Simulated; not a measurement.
# Relaxing random alloy of the tetragonal HfO2 with Si on Hf sites line, x = 0.125 (96 atoms)

How does random alloy of the tetragonal HfO2 with Si on Hf sites line, x = 0.125 (96 atoms) relax, and what do bonds, charges and levels look like afterwards?

Program: an electronic-structure code. Level of theory: Kohn-Sham DFT, PBE, PAW (set soft_2), plane waves. Results are calculated unless marked as measured.

This is a report of a sequence of runs, with most program output left out.

## 1. Set-up

The cell holds 96 atoms: 28 Hf, 64 O and 4 Si. Its edges and angles: a = 10.065 Å, b = 10.065 Å, c = 10.368 Å, α = 90.0°, β = 90.0°, γ = 90.0°. It derives from HfO2 (tetragonal HfO2 with Si on Hf sites) and SiO2, repeated 2×2×2. Tetragonal HfO2 with Si on Hf sites: 96 atoms, 4 of 32 Hf sites given to Si at random, cell and internal coordinates interpolated linearly between the end members (Vegard's rule); not relaxed, displaced by a Gaussian of 0.02 Å. Lattice constants are starting values near those of PBE.

Limits known from the start: The host structure and its lattice constant were typed by rule, without a check against the phase diagram. Spin–orbit coupling is left out, which matters for the levels of the heavy elements.

## 2. Single point at the start

A single point comes first, to see the forces before anything moves.

input.yaml

```yaml
crystal:
  lattice:
    - [10.06521, 0.0, 0.0]
    - [0.0, 10.06521, 0.0]
    - [0.0, 0.0, 10.36848]
  atoms:
    - { symbol: Hf, position: [0.25323, 0.37378, 0.12398] }
    - { symbol: Hf, position: [0.24787, 0.12672, 0.37056] }
    - { symbol: O, position: [0.12847, 0.99849, 0.02562] }
    - { symbol: O, position: [0.1245, 0.00291, 0.27103] }
    - { symbol: O, position: [0.37436, 0.99924, 0.47719] }
    - { symbol: O, position: [0.37281, 0.99966, 0.22331] }
    - { symbol: Hf, position: [8.0e-05, 0.12616, 0.12288] }
    - { symbol: Hf, position: [0.00227, 0.37679, 0.37597] }
    - { symbol: O, position: [0.37679, 0.24864, 0.02476] }
    - { symbol: O, position: [0.37314, 0.24947, 0.27602] }
    - { symbol: O, position: [0.12363, 0.24921, 0.47367] }
    - { symbol: O, position: [0.12332, 0.24867, 0.22498] }
    - { symbol: Hf, position: [0.24778, 0.37547, 0.6282] }
    - { symbol: Hf, position: [0.25147, 0.12462, 0.87329] }
    - { symbol: O, position: [0.12352, 0.00336, 0.5251] }
    - { symbol: O, position: [0.12373, 0.00038, 0.77905] }
    - { symbol: O, position: [0.37524, 0.00123, 0.97558] }
    - { symbol: O, position: [0.3743, 0.99773, 0.72433] }
    - { symbol: Hf, position: [0.99958, 0.12617, 0.62662] }
    - { symbol: Hf, position: [0.00185, 0.37557, 0.87671] }
    - { symbol: O, position: [0.3735, 0.25249, 0.52599] }
    - { symbol: O, position: [0.37441, 0.25097, 0.77485] }
    - { symbol: O, position: [0.12725, 0.25302, 0.97922] }
    - { symbol: O, position: [0.12223, 0.24713, 0.72403] }
    - { symbol: Hf, position: [0.25032, 0.87674, 0.12561] }
    - { symbol: Hf, position: [0.24598, 0.62439, 0.3766] }
    - { symbol: O, position: [0.12546, 0.50151, 0.02457] }
    - { symbol: O, position: [0.1246, 0.50037, 0.27579] }
    - { symbol: O, position: [0.37539, 0.50024, 0.47371] }
    - { symbol: O, position: [0.37575, 0.50024, 0.22718] }
    - { symbol: Si, position: [0.00238, 0.62537, 0.12428] }
    - { symbol: Hf, position: [0.99873, 0.87584, 0.37515] }
    - { symbol: O, position: [0.37432, 0.75009, 0.0238] }
    - { symbol: O, position: [0.37639, 0.74911, 0.27736] }
    - { symbol: O, position: [0.1258, 0.75118, 0.47289] }
    - { symbol: O, position: [0.12534, 0.75147, 0.22316] }
    - { symbol: Hf, position: [0.24947, 0.87506, 0.62235] }
    - { symbol: Hf, position: [0.25063, 0.62668, 0.87334] }
    - { symbol: O, position: [0.1257, 0.49739, 0.52493] }
    - { symbol: O, position: [0.12179, 0.50223, 0.77579] }
    - { symbol: O, position: [0.37495, 0.49846, 0.97746] }
    - { symbol: O, position: [0.37891, 0.49631, 0.72738] }
    - { symbol: Si, position: [0.00323, 0.62567, 0.62269] }
    - { symbol: Hf, position: [0.00172, 0.87464, 0.87384] }
    - { symbol: O, position: [0.37256, 0.75109, 0.52653] }
    - { symbol: O, position: [0.37376, 0.75103, 0.77279] }
    - { symbol: O, position: [0.12659, 0.75009, 0.97464] }
    - { symbol: O, position: [0.1248, 0.75173, 0.72645] }
    - { symbol: Hf, position: [0.75105, 0.37527, 0.12515] }
    - { symbol: Hf, position: [0.75123, 0.12546, 0.37632] }
    - { symbol: O, position: [0.62438, 0.99516, 0.027] }
    - { symbol: O, position: [0.62935, 0.00088, 0.27481] }
    - { symbol: O, position: [0.87473, 0.99976, 0.47503] }
    - { symbol: O, position: [0.87277, 0.99897, 0.22308] }
    - { symbol: Hf, position: [0.50049, 0.12441, 0.12596] }
    - { symbol: Hf, position: [0.49965, 0.37696, 0.37541] }
    - { symbol: O, position: [0.87935, 0.24623, 0.02375] }
    - { symbol: O, position: [0.87679, 0.25502, 0.27452] }
    - { symbol: O, position: [0.62509, 0.24955, 0.47757] }
    - { symbol: O, position: [0.62443, 0.25135, 0.22438] }
    - { symbol: Hf, position: [0.74747, 0.37562, 0.62597] }
    - { symbol: Si, position: [0.75257, 0.12478, 0.87381] }
    - { symbol: O, position: [0.62612, 0.00048, 0.52554] }
    - { symbol: O, position: [0.62485, 0.00231, 0.77571] }
    - { symbol: O, position: [0.87878, 0.00221, 0.97627] }
    - { symbol: O, position: [0.87177, 0.0012, 0.72581] }
    - { symbol: Hf, position: [0.50161, 0.12708, 0.62423] }
    - { symbol: Si, position: [0.50164, 0.37388, 0.87877] }
    - { symbol: O, position: [0.87235, 0.2465, 0.52182] }
    - { symbol: O, position: [0.87323, 0.24778, 0.77877] }
    - { symbol: O, position: [0.62435, 0.24733, 0.97715] }
    - { symbol: O, position: [0.62383, 0.24754, 0.72669] }
    - { symbol: Hf, position: [0.75124, 0.87414, 0.12772] }
    - { symbol: Hf, position: [0.75026, 0.62821, 0.37597] }
    - { symbol: O, position: [0.6281, 0.50022, 0.02265] }
    - { symbol: O, position: [0.62987, 0.49892, 0.27462] }
    - { symbol: O, position: [0.87361, 0.4996, 0.47547] }
    - { symbol: O, position: [0.8754, 0.50131, 0.22846] }
    [... 12 atom lines left out ...]
    - { symbol: Hf, position: [0.50166, 0.62807, 0.62646] }
    - { symbol: Hf, position: [0.50176, 0.87326, 0.87333] }
    - { symbol: O, position: [0.87214, 0.75245, 0.52451] }
    - { symbol: O, position: [0.87778, 0.74845, 0.77416] }
    - { symbol: O, position: [0.62519, 0.75183, 0.97512] }
    - { symbol: O, position: [0.62542, 0.75003, 0.72534] }
kpoints:
  mp_grid: { grid: [2, 2, 2] }
hamiltonian:
  xc: pbe
scf:
  occupations: { method: fermi_dirac, width: 0.025 }
output:
  forces: true
```

Launch:

```sh
$ dft run input.yaml --threads 5 --pin off --max-ram 76800MiB --backend cuda --events-out ev --progress --plain --runs-dir out
```

Wall time 6.4 s (1 × NVIDIA H100 80GB HBM3 with 5 threads of AMD EPYC 7R13 (Zen 3), shared host); peak memory 1.4 GiB; 8.7 s of CPU time.

That memory is the host's; the program planned up to 17.6 GiB on the GPU.

Numbers from this run:

* free energy: -479198.2290 eV
* free energy per atom: -4991.6482 eV/atom
* SCF cycles: 10
* r.m.s. force component: 0.773 eV/Å
* longest force: 3.478 eV/Å
* Fermi energy: 15.24 eV

The r.m.s. force component of 0.77 eV/Å sets the starting point.

Length of the force by element:

```csv
element,coordination,atoms,mean length of the force (eV/Å),spread,least,most
Hf,all,28,0.801,0.314,0.333,1.53
O,all,64,1.14,1.02,0.095,3.48
Si,all,4,0.617,0.211,0.324,0.920
```

## 3. Cell and atoms relaxed

The cell is relaxed with the atoms, since the starting lattice needn't suit this functional.

Changes to input.yaml since step 2:

```diff
@@ -15 +15,5 @@
   forces: true
+relax:
+  f_tol: 0.04
+  max_steps: 150
+  cell: {}
```

It took 2.1 min on 1 × NVIDIA H100 80GB HBM3 with 5 threads; peak memory 1.6 GiB.

That memory is the host's; the program planned up to 18.3 GiB on the GPU.

The program notes that the band table was not solved further than the SCF left it.

Relaxation path (22 of 35):

```csv
step,energy less that of the first step (eV),largest force component (eV/Å),pressure (GPa),volume (Å³)
1,0.0000,2.6060,2.38,1050.41
3,-9.6874,1.4072,-2.40,1069.66
4,-12.3230,0.4956,0.29,1067.07
6,-13.5291,0.6447,-0.06,1077.60
7,-14.0239,0.7495,-0.08,1079.34
9,-14.6606,0.4912,0.04,1081.97
11,-15.0748,0.2051,0.09,1088.37
12,-14.9709,0.4705,-0.08,1092.31
14,-15.1903,0.2151,0.06,1091.89
16,-15.3066,0.2969,0.08,1097.89
17,-15.3403,0.4797,-0.13,1101.54
19,-15.5836,0.1831,0.10,1102.29
20,-15.5464,0.7098,-0.11,1103.70
22*,-16.3859,0.0323,0.99,1102.64
24,-16.5543,0.2419,-0.03,1112.75
25,-16.6026,0.6204,-0.01,1114.68
27,-16.8243,0.1847,0.04,1112.89
29,-16.9304,0.3505,-0.09,1111.96
30,-16.9628,0.3801,0.18,1111.46
32,-16.9942,0.0141,-0.01,1112.52
33*,-17.0768,0.0149,0.05,1112.52
35*,-17.0791,0.0171,-0.03,1113.59
```

Relaxation steps marked * repeat the geometry before them on a plane-wave basis chosen anew for their cell, so energy and pressure can jump there. Other such steps can lie between the rows shown. Relaxation steps 12, 20 were tried and not accepted.

```csv
cell as run,before,after,change
a (Å),10.065,10.203,+1.4 %
b (Å),10.065,10.246,+1.8 %
c (Å),10.368,10.803,+4.2 %
α (°),90.00,99.48,+10.5 %
β (°),90.00,91.29,+1.4 %
γ (°),90.00,90.30,+0.3 %
volume (Å³/atom),10.94,11.60,+6.0 %
```

The atoms that moved most (Å, as changes of fractional coordinates times the final cell):

```csv
atom,dx,dy,dz,length
O65,-0.010,0.694,-0.580,0.904
O41,0.506,0.217,-0.614,0.825
O88,0.321,-0.488,0.499,0.769
O42,-0.330,0.384,-0.537,0.739
O40,0.384,-0.379,0.490,0.728
O78,-0.153,0.496,-0.470,0.701
O22,0.618,0.240,0.182,0.688
O94,-0.340,0.474,0.355,0.683
```

The relaxation changed the energy by -178 meV/atom, and atoms moved by 0.48 Å r.m.s., 0.90 Å at most.

## 4. Local order after relaxation

Bonds before and after, by the cutoffs listed below:

```csv
pair,bonds before,bonds after,mean before (Å),mean after (Å),spread before (Å),spread after (Å)
O-Hf,224,192,2.212,2.164,0.153,0.129
O-Si,16,21,2.062,1.811,0.024,0.061
```

Density 9.15 g/cm³, 11.60 Å³ an atom.

Pair distribution functions g(r), in bins of 0.2 Å:

```csv
r (Å),total,O-O,O-Hf,O-Si,Hf-Hf,Hf-Si,Si-Si
1.70,0.31,0.00,0.00,5.60,0.00,0.00,0.00
1.90,0.41,0.00,0.25,5.53,0.00,0.00,0.00
2.10,2.80,0.00,7.22,0.00,0.00,0.00,0.00
2.30,1.03,0.24,2.37,0.00,0.00,0.00,0.00
2.50,0.79,1.44,0.33,0.26,0.00,0.00,0.00
2.70,1.35,2.91,0.07,0.47,0.00,0.00,0.00
2.90,1.08,2.32,0.09,0.21,0.00,0.00,0.00
3.10,0.54,1.02,0.03,0.73,0.00,1.59,0.00
3.30,0.53,0.55,0.14,0.00,2.03,1.88,4.86
3.50,1.29,1.11,0.59,0.85,5.02,3.82,0.00
3.70,0.68,0.39,0.73,0.90,1.18,2.87,0.00
3.90,1.33,0.88,1.79,0.45,2.31,1.07,0.00
4.10,1.21,1.10,1.27,2.29,0.87,0.93,0.00
4.30,1.16,0.91,1.58,1.88,0.18,0.65,0.00
4.50,1.09,0.81,1.51,1.62,0.45,0.59,0.00
4.70,0.91,0.52,1.59,1.02,0.11,0.00,0.00
4.90,0.90,0.91,1.04,0.72,0.37,0.83,0.00
5.10,0.84,1.18,0.40,0.53,1.25,1.21,0.00
5.30,1.01,1.40,0.60,1.09,0.89,0.56,3.94
5.50,1.20,1.52,0.98,1.03,0.76,1.05,1.88
5.70,0.83,0.84,0.84,0.59,0.90,0.73,1.69
5.90,0.94,0.88,0.85,1.04,1.54,1.14,1.60
6.10,0.90,1.07,0.77,0.56,0.88,0.76,1.46
6.30,1.10,1.27,0.95,0.96,1.02,1.10,1.41
6.50,1.10,0.81,1.21,1.23,2.01,1.31,1.28
6.70,1.01,0.80,1.21,1.32,0.88,1.42,0.00
6.90,0.90,0.78,1.06,1.19,0.76,0.57,1.17
7.10,0.88,0.83,0.91,0.96,0.89,1.17,0.00
```

Bonds by pair of elements; cutoffs follow the first minimum of g(r), held within bounds set by covalent radii, and pairs that aren't listed don't count as bonded:

```csv
pair A-B,cutoff (Å),bonds,mean length (Å),spread (Å),shortest (Å),B about A,A about B
O-Hf,2.82,192,2.16,0.129,1.98,3,6.86
O-Si,2.16,21,1.81,0.061,1.72,0.328,5.25
```

How many atoms have how many bonded neighbours:

```csv
element,mean,3,4,5,6,7
Hf,6.86,0,0,0,4,24
O,3.33,43,21,0,0,0
Si,5.25,0,0,3,1,0
```

Bond angles, per cent of each kind in bins of 5°:

```csv
angle (°),O-Hf-O,Hf-O-Hf,O-Si-O,Hf-O-Si
60–65,0.5,0.0,0.0,0.0
65–70,2.7,0.0,0.0,0.0
70–75,18.1,0.0,0.0,0.0
75–80,12.4,0.0,4.4,0.0
80–85,9.8,0.5,15.6,0.0
85–90,9.0,0.5,6.7,0.0
90–95,4.1,4.3,17.8,0.0
95–100,1.1,8.1,17.8,7.0
100–105,1.9,22.3,11.1,16.3
105–110,2.7,22.7,6.7,7.0
110–115,4.8,16.1,0.0,9.3
115–120,4.4,3.3,0.0,4.7
120–125,3.2,0.5,0.0,14.0
125–130,2.5,4.3,0.0,23.3
130–135,2.5,5.7,0.0,9.3
135–140,3.9,4.3,0.0,0.0
140–145,5.9,7.6,0.0,0.0
145–150,2.3,0.0,0.0,4.7
150–155,2.1,0.0,11.1,4.7
155–160,2.5,0.0,2.2,0.0
160–165,0.7,0.0,2.2,0.0
165–170,2.7,0.0,2.2,0.0
170–175,0.4,0.0,2.2,0.0
```

Bond angles (no mean is given where the spread exceeds 20°):

```csv
angle,count,mean (°),spread (°)
O-Hf-O,564,-,-
Hf-O-Hf,211,112,14
O-Si-O,45,-,-
Hf-O-Si,43,120,14.7
Si-O-Si,1,126,0
```

Bond length by coordination (bonds to H left out):

```csv
element,coordination,atoms,mean bond length (Å)
Hf,6,4,2.12
Hf,7,24,2.17
O,3,43,2.07
O,4,21,2.23
Si,5,3,1.79
Si,6,1,1.86
```

By these cutoffs 86 % of Hf atoms have 7, 67 % of O atoms have 3 and 75 % of Si atoms have 5 bonded neighbours.

(Part 1 of 2 ends here.)

[Logs are printed without paths, hosts, clocks, repeated set-up lines and the standing remarks that a program may print on its own settings, such as how far it seeks lower states.]

[Hosts, paths, dates, database ids (printed as entryN), source tags and the programs' standing remarks are cut or masked in the printed files.]
